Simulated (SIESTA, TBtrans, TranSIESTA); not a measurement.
**1 layer of Al in Au(111), on the host's in-plane sites: electron transport, first of a series**

How does the conductance change along a series of junctions, the first being 1 layer of Al in Au(111), on the host's in-plane sites? The current runs along the third cell vector; the first and last atoms are layers of the leads.

Method: PBE, numerical atomic orbitals (DZP), PseudoDojo norm-conserving files converted to PSML; Green functions with half-infinite leads, in the first sound run; inputs show where later runs differ, in SIESTA 5.4.2, TranSIESTA 5.4.2 and TBtrans 5.4.2.

Report form: the programs' logs are mostly left out.

## 1. Starting point

The cell holds 15 atoms: 14 Au and 1 Al. Cell: a = 2.949 Å, b = 2.949 Å, c = 35.895 Å, α = 90.0°, β = 90.0°, γ = 60.0°. Regions: left electrode layer, 3 atoms (3 Au); scattering region, 9 atoms (8 Au and 1 Al); right electrode layer, 3 atoms (3 Au). The structure's axis is c.

As a file:

```cif
data_structure
_symmetry_space_group_name_H-M 'P 1'
_symmetry_Int_Tables_number 1
_cell_length_a 2.9486
_cell_length_b 2.9486
_cell_length_c 35.8950
_cell_angle_alpha 90.000
_cell_angle_beta 90.000
_cell_angle_gamma 60.000
_cell_volume 270.28
loop_
_atom_site_label
_atom_site_type_symbol
_atom_site_fract_x
_atom_site_fract_y
_atom_site_fract_z
_atom_site_occupancy
Au1 Au 0.00000 0.00000 0.03354 1
Au2 Au 0.33333 0.33333 0.10061 1
Au3 Au 0.66667 0.66667 0.16768 1
Au4 Au 0.00000 0.00000 0.23475 1
Au5 Au 0.33333 0.33333 0.30182 1
Au6 Au 0.66667 0.66667 0.36890 1
Al7 Al 0.00000 0.00000 0.43293 1
Au8 Au 0.33333 0.33333 0.49696 1
Au9 Au 0.66667 0.66667 0.56403 1
Au10 Au 0.00000 0.00000 0.63110 1
Au11 Au 0.33333 0.33333 0.69818 1
Au12 Au 0.66667 0.66667 0.76525 1
Au13 Au 0.00000 0.00000 0.83232 1
Au14 Au 0.33333 0.33333 0.89939 1
Au15 Au 0.66667 0.66667 0.96646 1
```

## 2. Bulk run of the lead

First the electrode alone: a periodic run of one principal layer, saved for the self-energies. Its Fermi level is the reference for all that follows.

ELEC.fdf

```
SystemLabel ELEC
NumberOfAtoms 3
NumberOfSpecies 2
%block ChemicalSpeciesLabel
  1 79 Au
  2 13 Al
%endblock ChemicalSpeciesLabel
LatticeConstant 1.0 Ang
%block LatticeVectors
  2.948635 0.000000 0.000000
  1.474318 2.553593 0.000000
  0.000000 0.000000 7.222652
%endblock LatticeVectors
AtomicCoordinatesFormat Ang
%block AtomicCoordinatesAndAtomicSpecies
  0.000000 0.000000 1.203775 1
  1.474318 0.851198 3.611326 1
  2.948635 1.702395 6.018877 1
%endblock AtomicCoordinatesAndAtomicSpecies
XC.Functional GGA
XC.Authors PBE
PAO.BasisSize DZP
PAO.EnergyShift 0.01 Ry
PAO.SplitNorm 0.15
Mesh.Cutoff 300 Ry
ElectronicTemperature 300 K
Spin non-polarized
MaxSCFIterations 200
SCF.MustConverge true
SCF.DM.Tolerance 0.0001
SCF.H.Tolerance 0.001 eV
SCF.Mixer.Method Pulay
SCF.Mixer.Weight 0.05
SCF.Mixer.History 10
WriteMullikenPop 1
%block kgrid.MonkhorstPack
  10 0 0 0.0
  0 10 0 0.0
  0 0 14 0.0
%endblock kgrid.MonkhorstPack
Diag.ParallelOverK true
TS.HS.Save true
TS.DE.Save true
```

Started as:

```bash
$ OMP_NUM_THREADS=1 mpirun -n 4 siesta ELEC.fdf > s0.lead.out
```

Run time: 7.8 s. Hardware: 4 MPI ranks of Arm Neoverse V1, shared host; peak memory 0.66 GiB.

This step gave:

```yaml
free_energy: -12094.4277 eV
fermi_energy: -1.592 eV
orbitals: 57
largest_coupling_past_the_next_principal_layer: 0 eV
```

SIESTA lists orbital radii in bohr. The longest on the lead's atoms, 6.13 bohr, is 3.24 Å, so two such orbitals overlap up to 6.49 Å; the nearest atoms of layers two apart are 9.78 Å apart. The projectors of the pseudopotentials let the Hamiltonian reach a little farther than the overlap.

The open system couples each principal layer to its neighbours alone. The stored Hamiltonian has no element past the next layer.

## 3. Self-consistent junction, 0 V, 15 atoms, case layers 1

This step: PBE, numerical atomic orbitals (DZP), PseudoDojo norm-conserving files converted to PSML; open system by non-equilibrium Green functions (TranSIESTA 5.4.2).

Now the junction itself. A periodic cycle gives a start, then the density is found from Green functions with open boundaries, summed on a complex contour that starts below the deepest valence shell.

DEV.fdf

```
SystemLabel DEV
NumberOfAtoms 15
NumberOfSpecies 2
%block ChemicalSpeciesLabel
  1 79 Au
  2 13 Al
%endblock ChemicalSpeciesLabel
LatticeConstant 1.0 Ang
%block LatticeVectors
  2.948635 0.000000 0.000000
  1.474318 2.553593 0.000000
  0.000000 0.000000 35.895039
%endblock LatticeVectors
AtomicCoordinatesFormat Ang
%block AtomicCoordinatesAndAtomicSpecies
  0.000000 0.000000 1.203775 1
  1.474318 0.851198 3.611326 1
  2.948635 1.702395 6.018877 1
  0.000000 0.000000 8.426427 1
  1.474318 0.851198 10.833978 1
  2.948635 1.702395 13.241528 1
  0.000000 0.000000 15.539969 2
  1.474318 0.851198 17.838410 1
  2.948635 1.702395 20.245960 1
  0.000000 0.000000 22.653511 1
  1.474318 0.851198 25.061062 1
  2.948635 1.702395 27.468612 1
  0.000000 0.000000 29.876163 1
  1.474318 0.851198 32.283713 1
  2.948635 1.702395 34.691264 1
%endblock AtomicCoordinatesAndAtomicSpecies
XC.Functional GGA
XC.Authors PBE
PAO.BasisSize DZP
PAO.EnergyShift 0.01 Ry
PAO.SplitNorm 0.15
Mesh.Cutoff 300 Ry
ElectronicTemperature 300 K
Spin non-polarized
MaxSCFIterations 200
SCF.MustConverge true
SCF.DM.Tolerance 0.002
SCF.H.Tolerance 0.03 eV
TS.SCF.DM.Tolerance 0.0001
TS.SCF.H.Tolerance 2.205e-04 Ry
SCF.Mixer.Method Pulay
SCF.Mixer.Weight 0.05
SCF.Mixer.History 10
WriteMullikenPop 1
%block kgrid.MonkhorstPack
  10 0 0 0.0
  0 10 0 0.0
  0 0 2 0.0
%endblock kgrid.MonkhorstPack
%block TS.Elecs
  Left
  Right
%endblock TS.Elecs
%block TS.Elec.Left
  HS ELEC.TSHS
  DM-init bulk
  chemical-potential Left
  semi-inf-direction -A3
  electrode-position 1
  bulk true
  Eta 0.0001 eV
  Out-of-core true
  tbt.Out-of-core false
%endblock TS.Elec.Left
%block TS.Elec.Right
  HS ELEC.TSHS
  DM-init bulk
  chemical-potential Right
  semi-inf-direction +A3
  electrode-position end -1
  bulk true
  Eta 0.0001 eV
  Out-of-core true
  tbt.Out-of-core false
%endblock TS.Elec.Right
%block TS.ChemPots
  Left
  Right
%endblock TS.ChemPots
%block TS.ChemPot.Left
  mu V/2
  contour.eq
    begin
      C-Left
      T-Left
    end
%endblock TS.ChemPot.Left
%block TS.Contour.C-Left
  part circle
  from -130.0 eV + V/2 to -10 kT + V/2
  points 40
  method g-legendre
%endblock TS.Contour.C-Left
%block TS.Contour.T-Left
  part tail
  from prev to inf
  points 10
  method g-fermi
%endblock TS.Contour.T-Left
%block TS.ChemPot.Right
  mu -V/2
  contour.eq
    begin
      C-Right
      T-Right
    end
%endblock TS.ChemPot.Right
%block TS.Contour.C-Right
  part circle
  from -130.0 eV - V/2 to -10 kT - V/2
  points 40
  method g-legendre
%endblock TS.Contour.C-Right
%block TS.Contour.T-Right
  part tail
  from prev to inf
  points 10
  method g-fermi
%endblock TS.Contour.T-Right
TS.Elecs.Neglect.Principal true
TS.Contours.Eq.Pole 2.5 eV
%block TS.Contours.nEq
  neq
%endblock TS.Contours.nEq
%block TS.Contour.nEq.neq
  part line
  from -|V|/2 - 5 kT to |V|/2 + 5 kT
  delta 0.02 eV
  method mid-rule
%endblock TS.Contour.nEq.neq
Diag.ParallelOverK true
SaveElectrostaticPotential true
DM.UseSaveDM true
SolutionMethod transiesta
TS.Voltage 0 eV
TS.SCF.dQ.Converge false
TS.Contours.nEq.Eta 0.005 eV
```

Started as:

```bash
$ OMP_NUM_THREADS=1 mpirun -n 4 siesta DEV.fdf > s0.scf0.out
```

Elapsed: 2.7 min, on 4 MPI ranks; peak memory 0.92 GiB.

Numbers from this step:

| Item | Value |
| --- | --- |
| orbitals | 279 |
| excess charge of the open region | 0.00115 e |

The open region is not held to a fixed charge; it ends 0.0011 electron over neutrality, which is small.

## 4. T(E) at 0 V, 15 atoms, case layers 1

This step: PBE, numerical atomic orbitals (DZP), PseudoDojo norm-conserving files converted to PSML; open system by non-equilibrium Green functions (TBtrans 5.4.2).

T(E) comes from the Green function of the saved Hamiltonian with both leads attached, energy by energy.

TBT.fdf

```
TS.Voltage 0 eV
%block TBT.k
  18 0 0 0.0
  0 18 0 0.0
  0 0 1 0.0
%endblock TBT.k
%block TBT.Contour.line
  from -1.02 eV to 1.02 eV
  delta 0.04 eV
  method mid-rule
%endblock TBT.Contour.line
TBT.T.Bulk true
TBT.DOS.Gf true
TBT.T.Eig 0
TBT.Elecs.Eta 0.0001 eV
%include DEV.fdf
```

Started as:

```bash
$ OMP_NUM_THREADS=1 mpirun -n 4 tbtrans TBT.fdf > s0.tbt0.out
```

Wall time 54 s (4 MPI ranks); peak memory 0.19 GiB.

This step gave:

* transmission at the Fermi level: 0.7088
* open channels of the lead: 0.8053
* conductance: 0.7086 G₀
* conductance per area: 7.29e14 S/m²

One spin. Table of transmission by energy, zero at the Fermi level:

```
energy (eV)  transmission
     -1.000         0.594
     -0.960         0.594
     -0.880         0.594
     -0.840         0.594
     -0.800         0.594
     -0.720         0.594
     -0.680         0.589
     -0.640         0.580
     -0.560         0.583
     -0.520         0.584
     -0.440         0.588
     -0.400         0.592
     -0.360         0.630
     -0.280         0.700
     -0.240         0.706
     -0.200         0.708
     -0.120         0.710
     -0.080         0.710
     -0.040         0.710
      0.000         0.709
      0.040         0.708
      0.080         0.707
      0.120         0.706
      0.200         0.704
      0.240         0.703
      0.280         0.701
      0.360         0.696
      0.400         0.692
      0.440         0.688
      0.520         0.689
      0.560         0.703
      0.640         0.722
      0.680         0.723
      0.720         0.736
      0.800         0.742
      0.840         0.742
      0.880         0.741
      0.960         0.739
      1.000         0.737
```

At the mean Fermi level; k in fractions of b1, b2. Transmission by k, the first 40 of 164 rows:

```
      k1         k2    weight         t
 -0.4444   6.24e-17  0.006173    0.7674
 -0.3889  -1.18e-17  0.006173    0.8483
 -0.3333   4.86e-17  0.006173    0.8803
 -0.2778   3.11e-17  0.006173    0.9277
 -0.2222   3.12e-17  0.006173    0.9313
 -0.1667   2.43e-17  0.006173    0.8729
 -0.1111   1.56e-17  0.006173    0.6375
-0.05556   7.80e-18  0.006173   1.87e-9
       0          0  0.003086  9.02e-11
     0.5  -2.33e-17  0.003086    0.9754
 -0.4444    0.05556  0.006173    0.9424
 -0.3889    0.05556  0.006173    0.9841
 -0.3333    0.05556  0.006173    0.8578
 -0.2778    0.05556  0.006173    0.9107
 -0.2222    0.05556  0.006173    0.9371
 -0.1667    0.05556  0.006173      0.92
 -0.1111    0.05556  0.006173    0.8233
-0.05556    0.05556  0.006173    0.4979
       0    0.05556  0.006173   1.87e-9
 0.05556    0.05556  0.006173   1.87e-9
  0.1111    0.05556  0.006173    0.4979
  0.1667    0.05556  0.006173    0.8233
  0.2222    0.05556  0.006173      0.92
  0.2778    0.05556  0.006173    0.9371
  0.3333    0.05556  0.006173    0.9108
  0.3889    0.05556  0.006173    0.8578
  0.4444    0.05556  0.006173     0.984
     0.5    0.05556  0.006173    0.9423
 -0.4444     0.1111  0.006173  1.75e-12
 -0.3889     0.1111  0.006173    0.6904
 -0.3333     0.1111  0.006173    0.9191
 -0.2778     0.1111  0.006173    0.8945
 -0.2222     0.1111  0.006173      0.93
 -0.1667     0.1111  0.006173    0.9409
 -0.1111     0.1111  0.006173    0.9142
-0.05556     0.1111  0.006173    0.8233
       0     0.1111  0.006173    0.6375
 0.05556     0.1111  0.006173    0.4979
  0.1111     0.1111  0.006173    0.6375
  0.1667     0.1111  0.006173    0.8233
```

Mulliken DOS an atom, one spin over height of the atomic layer and energy from the Fermi level.

Ten even steps from '0' (0.070 states/eV) to '9' (0.262 states/eV), each cell a mean:
```
421412333
431513433
531513454
431413456
431413356
321312223
220302222
221312223
321312223
321412323
321412323
431413333
432423444
643434667
655655678
211111222
379597311
110101111
210101112
220002223
330003333
540004545
```
Columns: height of the atomic layer (Å) from 8.43 to 27.5; rows upwards: energy from the Fermi level (eV) from -1 to 1.

One spin. The open channels of the lead by energy, zero at the Fermi level:

```
energy (eV)  open channels of the lead
     -1.000                      0.669
     -0.960                      0.669
     -0.880                      0.670
     -0.840                      0.670
     -0.800                      0.670
     -0.720                      0.670
     -0.680                      0.670
     -0.640                      0.670
     -0.560                      0.676
     -0.520                      0.676
     -0.440                      0.713
     -0.400                      0.713
     -0.360                      0.750
     -0.280                      0.824
     -0.240                      0.824
     -0.200                      0.824
     -0.120                      0.805
     -0.080                      0.805
     -0.040                      0.805
      0.000                      0.805
      0.040                      0.805
      0.080                      0.805
      0.120                      0.805
      0.200                      0.805
      0.240                      0.805
      0.280                      0.805
      0.360                      0.805
      0.400                      0.805
      0.440                      0.805
      0.520                      0.805
      0.560                      0.824
      0.640                      0.861
      0.680                      0.896
      0.720                      0.879
      0.800                      0.879
      0.840                      0.879
      0.880                      0.879
      0.960                      0.879
      1.000                      0.879
```

One spin; device region. Table of density of states, device by energy, zero at the Fermi level; read off at these points:

energy (eV), density of states, device (states/eV) and a bar from the least value:
```
   -1.000       1.30 ########
   -0.920       1.09 ####
   -0.880       1.05 ####
   -0.800       0.98 ##
   -0.720       0.90 #
   -0.640       0.89 #
   -0.600       0.84 
   -0.520       2.57 ##############################
   -0.440       0.90 #
   -0.360       1.51 ############
   -0.320       1.91 ###################
   -0.240       1.55 ############
   -0.160       1.33 ########
   -0.120       1.27 #######
   -0.040       1.19 ######
    0.000       1.16 ######
    0.040       1.14 #####
    0.120       1.11 #####
    0.160       1.09 ####
    0.240       1.05 ####
    0.320       1.03 ###
    0.360       1.02 ###
    0.440       1.00 ###
    0.520       1.05 ####
    0.600       1.32 ########
    0.640       1.27 ########
    0.720       1.39 ##########
    0.800       1.30 ########
    0.880       1.24 #######
    0.920       1.21 ######
    1.000       1.18 ######
```

The conductance is 0.709 G0. By hand: With G0 = 2e²/h = 77.48 µS, G = 0.709 × 77.48 µS = 54.9 µS, a resistance of 18.2 kΩ a cell. Per area that is a resistance of 0.00137 Ω µm², or 0.165 fΩ m² once the contact resistance of the lead's 0.8054 channels (thermal mean) is taken off.

## 5. The junction at zero bias, 15 atoms, case layers 2

This step: PBE, numerical atomic orbitals (DZP), PseudoDojo norm-conserving files converted to PSML; open system by non-equilibrium Green functions (TranSIESTA 5.4.2).

System of this step: 2 layers of Al in Au(111), on the host's in-plane sites. The cell holds 15 atoms: 13 Au and 2 Al. Its edges and angles: a = 2.949 Å, b = 2.949 Å, c = 35.677 Å, α = 90.0°, β = 90.0°, γ = 60.0°. Regions: left electrode layer, 3 atoms (3 Au); scattering region, 9 atoms (7 Au and 2 Al); right electrode layer, 3 atoms (3 Au). The structure's axis is c.

Changed here: layers 2.

DEV.fdf, as its differences from that of step 3:

```diff
@@ -11,3 +11,3 @@
   1.474318 2.553593 0.000000
-  0.000000 0.000000 35.895039
+  0.000000 0.000000 35.676819
 %endblock LatticeVectors
@@ -22,10 +22,10 @@
   0.000000 0.000000 15.539969 2
-  1.474318 0.851198 17.838410 1
-  2.948635 1.702395 20.245960 1
-  0.000000 0.000000 22.653511 1
-  1.474318 0.851198 25.061062 1
-  2.948635 1.702395 27.468612 1
-  0.000000 0.000000 29.876163 1
-  1.474318 0.851198 32.283713 1
-  2.948635 1.702395 34.691264 1
+  1.474318 0.851198 17.729300 2
+  2.948635 1.702395 20.027740 1
+  0.000000 0.000000 22.435291 1
+  1.474318 0.851198 24.842842 1
+  2.948635 1.702395 27.250392 1
+  0.000000 0.000000 29.657943 1
+  1.474318 0.851198 32.065493 1
+  2.948635 1.702395 34.473044 1
 %endblock AtomicCoordinatesAndAtomicSpecies
```

Started as:

```bash
$ OMP_NUM_THREADS=1 mpirun -n 4 siesta DEV.fdf > s1.scf0.out
```

Wall time 2 min (4 MPI ranks); peak memory 0.94 GiB.

The open region is not held to a fixed charge; it ends 0.0017 electron over neutrality, which is small.

## 6. T(E) at 0 V, 15 atoms, case layers 2

This step: PBE, numerical atomic orbitals (DZP), PseudoDojo norm-conserving files converted to PSML; open system by non-equilibrium Green functions (TBtrans 5.4.2).

TBT.fdf is that of step 4.

Started as:

```bash
$ OMP_NUM_THREADS=1 mpirun -n 4 tbtrans TBT.fdf > s1.tbt0.out
```

Wall time 57 s (4 MPI ranks); peak memory 0.18 GiB.

One spin. Transmission against energy, zero at the Fermi level:

```
energy (eV)  transmission
     -1.000         0.562
     -0.960         0.563
     -0.880         0.565
     -0.840         0.567
     -0.800         0.569
     -0.720         0.572
     -0.680         0.573
     -0.640         0.574
     -0.560         0.584
     -0.520         0.585
     -0.440         0.598
     -0.400         0.601
     -0.360         0.625
     -0.280         0.693
     -0.240         0.702
     -0.200         0.705
     -0.120         0.706
     -0.080         0.705
     -0.040         0.705
      0.000         0.705
      0.040         0.704
      0.080         0.704
      0.120         0.703
      0.200         0.700
      0.240         0.698
      0.280         0.696
      0.360         0.694
      0.400         0.691
      0.440         0.688
      0.520         0.687
      0.560         0.692
      0.640         0.721
      0.680         0.716
      0.720         0.721
      0.760         0.722
      0.800         0.722
      0.840         0.721
      0.880         0.719
      0.960         0.714
      1.000         0.711
```

The conductance is 0.705 G0, 0.57 % under that of the case layers 1. Per area that is a resistance of 0.00138 Ω µm², or 0.173 fΩ m² once the contact resistance of the lead's 0.8054 channels (thermal mean) is taken off.

## 7. Self-consistent junction, 0 V, 15 atoms, case layers 3

This step: PBE, numerical atomic orbitals (DZP), PseudoDojo norm-conserving files converted to PSML; open system by non-equilibrium Green functions (TranSIESTA 5.4.2).

System of this step: 3 layers of Al in Au(111), on the host's in-plane sites. The cell holds 15 atoms: 12 Au and 3 Al. Cell: a = 2.949 Å, b = 2.949 Å, c = 35.459 Å, α = 90.0°, β = 90.0°, γ = 60.0°. Regions: left electrode layer, 3 atoms (3 Au); scattering region, 9 atoms (6 Au and 3 Al); right electrode layer, 3 atoms (3 Au). The structure's axis is c.

Changed here: layers 3.

DEV.fdf, as its differences from that of step 5:

```diff
@@ -11,3 +11,3 @@
   1.474318 2.553593 0.000000
-  0.000000 0.000000 35.676819
+  0.000000 0.000000 35.458599
 %endblock LatticeVectors
@@ -23,9 +23,9 @@
   1.474318 0.851198 17.729300 2
-  2.948635 1.702395 20.027740 1
-  0.000000 0.000000 22.435291 1
-  1.474318 0.851198 24.842842 1
-  2.948635 1.702395 27.250392 1
-  0.000000 0.000000 29.657943 1
-  1.474318 0.851198 32.065493 1
-  2.948635 1.702395 34.473044 1
+  2.948635 1.702395 19.918630 2
+  0.000000 0.000000 22.217071 1
+  1.474318 0.851198 24.624622 1
+  2.948635 1.702395 27.032172 1
+  0.000000 0.000000 29.439723 1
+  1.474318 0.851198 31.847274 1
+  2.948635 1.702395 34.254824 1
 %endblock AtomicCoordinatesAndAtomicSpecies
```

Started as:

```bash
$ OMP_NUM_THREADS=1 mpirun -n 4 siesta DEV.fdf > s2.scf0.out
```

Wall time 2.4 min (4 MPI ranks); peak memory 0.96 GiB.

The open region is not held to a fixed charge; it ends 0.0019 electron over neutrality, which is small.

## 8. T(E) at 0 V, 15 atoms, case layers 3

This step: PBE, numerical atomic orbitals (DZP), PseudoDojo norm-conserving files converted to PSML; open system by non-equilibrium Green functions (TBtrans 5.4.2).

TBT.fdf is that of step 6.

Started as:

```bash
$ OMP_NUM_THREADS=1 mpirun -n 4 tbtrans TBT.fdf > s2.tbt0.out
```

Run time: 56 s. Hardware: 4 MPI ranks; peak memory 0.23 GiB.

One spin. Transmission against energy, zero at the Fermi level:

```
energy (eV)  transmission
     -1.000         0.547
     -0.960         0.551
     -0.880         0.558
     -0.840         0.562
     -0.800         0.566
     -0.720         0.572
     -0.680         0.576
     -0.640         0.580
     -0.560         0.586
     -0.520         0.587
     -0.440         0.597
     -0.400         0.601
     -0.360         0.611
     -0.280         0.676
     -0.240         0.689
     -0.200         0.698
     -0.120         0.713
     -0.080         0.716
     -0.040         0.719
      0.000         0.722
      0.040         0.725
      0.080         0.727
      0.120         0.729
      0.200         0.733
      0.240         0.734
      0.280         0.734
      0.360         0.732
      0.400         0.731
      0.440         0.728
      0.520         0.730
      0.560         0.728
      0.640         0.751
      0.680         0.755
      0.720         0.785
      0.800         0.750
      0.840         0.749
      0.880         0.748
      0.960         0.731
      1.000         0.722
```

The conductance is 0.722 G0, 1.9 % over that of the case layers 1. Per area that is a resistance of 0.00135 Ω µm², or 0.140 fΩ m² once the contact resistance of the lead's 0.8054 channels (thermal mean) is taken off.

(Continued in part 2 of 2.)

[Logs are printed without paths, hosts, clocks, repeated set-up lines and the standing remarks that a program may print on its own settings, such as how far it seeks lower states.]

[Hosts, paths, dates, database ids (printed as entryN), source tags and the programs' standing remarks are cut or masked in the printed files.]
